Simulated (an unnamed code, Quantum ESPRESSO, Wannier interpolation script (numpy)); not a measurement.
# 1 ML Ni on Rh(001), 1 substrate layers: anomalous Hall and Nernst conductivities from Wannier functions, part 3 of 3

How large a transverse current does the Berry curvature of 1 ML Ni on Rh(001), 1 substrate layers drive, and how does it follow the filling?

unnamed code; PBE, plane waves, spinors with spin–orbit coupling; Wannier interpolation.

So far, Hall conductivity along the spin axis (e²/h): step 4 (sums over the zone) -2.77; step 5 (outer window [-6.32, 38.0] eV from the Fermi level, gauge tb …) -2.58.

### 7. A variant

Level of this step: PBE plane-wave DFT on spinors with spin-orbit coupling, norm-conserving fully relativistic potentials; Wannier functions (unnamed code).

This run tests a mistake that is easy to make.

input.yaml

```yaml
crystal:
  lattice:
    - [2.683965, 0.0, 0.0]
    - [0.0, 2.683965, 0.0]
    - [0.0, 0.0, 15.750657]
  atoms:
    - { symbol: Rh, position: [0.0, 0.0, 0.444426] }
    - { symbol: Ni, position: [0.5, 0.5, 0.555574], spin: 1.0, spin_axis: [0.0, 0.0, 1.0] }
kpoints:
  mp_grid: { grid: [8, 8, 1] }
scf:
  occupations: { method: fermi_dirac, width: 0.05 }
  n_extra_bands: 19
  max_iter: 120
hamiltonian:
  xc: pbe
  pseudopotentials: { kind: nc_fr }
magnetization:
  noncollinear: true
  spin_orbit: true
basis:
  ecutwfc: 1070.0
checkpoint:
  read: ck
  post_process_only: true
output:
  wannier:
    kmesh: [5, 5, 1]
    projections:
      - { species: Rh, l: s, shell: 5 }
      - { species: Rh, l: p, shell: 5 }
      - { species: Rh, l: d, shell: 4 }
      - { species: Ni, l: s, shell: 4 }
      - { species: Ni, l: p, shell: 4 }
      - { species: Ni, l: d, shell: 3 }
    seedname: w
    disentanglement: { window: [-5.5, 1.32], conv_tol: 1.0e-07, mix: 1.0 }
    minimise: true
    conv_tol: 1.0e-05
    max_iter: 1500
    write_tb: true
    ahc: { kmesh: [20, 20, 1], sigma_tolerance_s_per_cm: 50.0 }
```

Started as:

```sh
$ dft run input.yaml --threads 2 --pin off --max-ram 6144MiB --backend cpu --events-out ev --progress --plain --runs-dir out
```

Numbers of over 12 decimals in the logs are rounded to 6 here.

Log:

```text
Warning: basis.ecutwfc = 1070 eV is below the records' recommended 1333.357926 eV, and the density's cutoff is lower with it unless basis.ecutrho_ratio is high enough to keep the records' density cutoff: compare with a run at a higher cutoff
Rh: the file doesn't list 5p, so it is added from the neutral free atom
Ni: the file doesn't list 4p, so it is added from the neutral free atom
scf.n_extra_bands = 19 over 35 filled bands (N_el = 35.0): the run solves 54 bands
Engine: dft, aarch64-unknown-linux-gnu
Pseudopotentials: kind: nc_fr
Pseudopotential: Rh, nc_fr, valence charge 17, recommended cutoff 1197.300995 eV (normal), Rh.nc_fr.paw (PseudoDojo's, or run here from an input of PseudoDojo's: the run reads no file of this project's for it)
Pseudopotential: Ni, nc_fr, valence charge 18, recommended cutoff 1333.357926 eV (normal), Ni.nc_fr.paw (PseudoDojo's, or run here from an input of PseudoDojo's: the run reads no file of this project's for it)
Functional definition: PBE
  parameter kappa = 0.804
  parameter beta = 0.066725
  exchange = pbe_x(kappa = kappa, mu = beta*pi^2/3)
  correlation = pbe_c(beta = beta)
Crystal: 2 atoms, lattice volume = 113.463 Å³
Basis set: ecut = 1070 eV, 8965 PW (Γ)
Bands: 54, of which v1, the nominal top of the filled ones, is band 35 counted from 1 (34 counted from 0)
Symmetry: 4 space group operations + 4 with time reversal
Magnetic group: BNS 99.167 (UNI 827), of the structure as read, at distance tolerance 4.8e-5 Å
k-points: 15 of 64 (time reversal used)
Projection manifold: j_resolved (fully-relativistic pseudo-atomic orbitals)
Non-local potential: Rh, projectors of the file, l = 0: 2, l = 1: 4, l = 2: 4
Non-local potential: Ni, projectors of the file, l = 0: 2, l = 1: 4, l = 2: 4
Initial density: read from a saved state, or passed on in memory by an earlier SCF of this step, an earlier step, the calling program or the single point that the run made first
Stability of the state it starts from, as read at its close in the noncollinear treatment: not read negative (Ritz values of 1 − χ₀K, real part plus size of imaginary part, from 0.37 to 0.39, by its mixing steps under the symmetry group of the SCF that read it)
Starting moments: Σ|m| = 1 μB on 1 of 2 sites; this step starts from the density that it was given
Initial wavefunctions: pseudopotential atomic-orbital guess
Functional: x = pbe(κ = 0.804, μ = 0.219515), c = pbe(β = 0.066725)
NSCF: frozen V_eff on 15 k-points
SCF 1: post-processed at a frozen density
NSCF: frozen V_eff on 8 k-points
the Wannier pass solved 8 of the 25 points of its mesh, and has the states at the others by symmetry: states obtained by the crystal's operations at points that were solved too leave a residual of 2.89e-13 eV (read by the count's bands and the next), within 1.11e-5 eV
post-processed at a frozen density (a non-self-consistent diagonalisation pass)
Frozen density: held to its close (this run's Kohn–Sham map moves it by 1.013 times the closing residual that it is held to, a close tighter than 2.5e-8 e/Å³ being held as that figure; up to 4 times is held)
Magnetization: |M| = 1.7419 μB,  M = (+0.0000, -0.0000, +1.7419) μB
Absolute magnetization: 1.8686 μB (∫|m|)
  site 0: m = (+0.0000, -0.0000, +0.8571) μB, |m| = 0.8571 μB  (R = 1.07 Å)
  site 1: m = (+0.0000, -0.0000, +0.8736) μB, |m| = 0.8736 μB  (R = 1.07 Å)
Free energy (F): -7754.416007 eV
Harris-Foulkes:  -7754.416007 eV  (|F-HF|=8.77e-9)
Internal energy: -7754.382885 eV  (E = F + TS)
E sigma→0 (E₀):  -7754.399446 eV
Entropy (-TS):   -0.033122 eV (-16.561 meV/atom)
Fermi energy:    0.820498 eV
--- Per-component energies (eV) ---
  E_band       = -1027.287173
  E_kinetic    = 3208.658036
  E_local      = -31407.371510  (includes V_loc(G=0)·N_el)
  E_nonlocal   = -531.075270
  E_hartree    = 14364.661123
  E_xc         = -1095.139543
  E_vxc        = -1026.819248  (∫ρ·V_xc dr)
  E_ewald      = 7705.884279
  E_smearing   = -0.033122  (= −TS)
  E_closure    = 0.000000  (closes the sum)
  Σ components = -7754.416007   (vs F -7754.416007, Δ=0.00e0)
--- Band table (eV; the first three rows and the last of 15) ---
  k-point 0: bands = [... 31 lower, 0.2366, 0.2663, 0.4992, 0.5759, 0.6572, 0.8729, 1.2852, 1.4537, ... 15 higher]
  k-point 1: bands = [... 31 lower, 0.2859, 0.4541, 0.4734, 0.5235, 0.6964, 0.7542, 0.9017, 1.4058, ... 15 higher]
  k-point 2: bands = [... 31 lower, 0.0445, 0.1239, 0.3054, 0.5243, 0.6455, 1.2003, 1.3734, 1.5429, ... 15 higher]
  k-point 14: bands = [... 31 lower, 0.7661, 1.0776, 1.3326, 2.1544, 2.6677, 5.5216, 5.6013, 5.6670, ... 15 higher]
Error: output.wannier: at mesh point 0 (counted from 0) output.wannier.disentanglement.window holds 22 states for 36 functions, beside 0 of inner shells that are left out. Raise the window's top, and output.wannier.disentanglement.top_band where it is typed. No Wannier file is written
```

Elapsed: 79 s, on 2 threads of Arm Neoverse V2, shared host; peak memory 0.88 GiB.

The run ended with an error.

The program's message: “Error: output.wannier: at mesh point 0 (counted from 0) output.wannier.disentanglement.window holds 22 states for 36 functions, beside 0 of inner shells that are left out. Raise the window's top, and …”

The fault put into the input: outer window too narrow.

The subspace is picked from the outer window, which must hold at least as many states as functions at every k-point. Its top has to go up.

### 8. A check by hand

The log gives -680.7 S/cm for a cell 15.75 Å high. A sheet's conductance is that value times the height: -680.7 S/cm × 15.75×10⁻⁸ cm = -10.721×10⁻⁵ S. One quantum is e²/h = 3.874×10⁻⁵ S, so the sheet carries -2.768 e²/h, whatever the vacuum.

### 9. Summary of results

- state: ferromagnetic
- anomalous Hall conductivity at 200 K, σ_xy: -2.768 e²/h
- anomalous Nernst conductivity at 200 K: -1.7 nA/K, in doubt
- spin Hall conductivity z:xy (spin:current,field) at 200 K: -0.602 (hbar/e) e²/h
- Wannier functions: 36, miss along the path 9.9 meV r.m.s. near the Fermi energy

At 200 K the intrinsic Hall conductivity of the sheet is -2.77 e²/h. The spin Hall conductivity z:xy is -0.602 (hbar/e) e²/h. Within ±1.0 eV this spin Hall component is largest in size, about 1.4, with the Fermi energy shifted by -0.50 eV, and it changes sign in that range; away from zero shift the mesh wasn't checked. Two sets of Wannier functions give Hall values 6.8 % apart on the same mesh. In doubt: the Nernst value (not converged in the mesh). A shift of the Fermi energy by ±0.1 eV moves the largest component between -3.44 and -1.53 e²/h, so doping, disorder or another functional can change it much. Leaving out the off-diagonal position elements (the tight-binding limit) moves the Hall vector by 0.45 %. The curvature is concentrated in small spots (up to 363 Å² on the map), which is why the sums need dense meshes. In the results only the spin Hall component with the spin along the moments is given; where spin–orbit splittings are small, it also hangs on the damping of close pairs (0.02 eV here). Only the intrinsic part is computed; wherever there are carriers, scattering adds side-jump and skew parts of either sign. The typed magnetic state was kept; it was not shown to be the lowest, and a real sample may order otherwise. The atoms were not relaxed.

[Logs and program files are shortened in this print: banners, set-up blocks, solver, clock and traceback lines can be left out without a mark of their own.]

[Logs are printed without paths, hosts, clocks, repeated set-up lines and the standing remarks that a program may print on its own settings, such as how far it seeks lower states.]

[Hosts, paths, dates, database ids (printed as entryN), source tags and the programs' standing remarks are cut or masked in the printed files.]

[Where a cell is said to come from a database of computed structures, the database is the Materials Project.]

[Lattice constants of own cells that a recipe calls measured were typed without a cited source.]

[This study's Quantum ESPRESSO runs used version 7.5.]
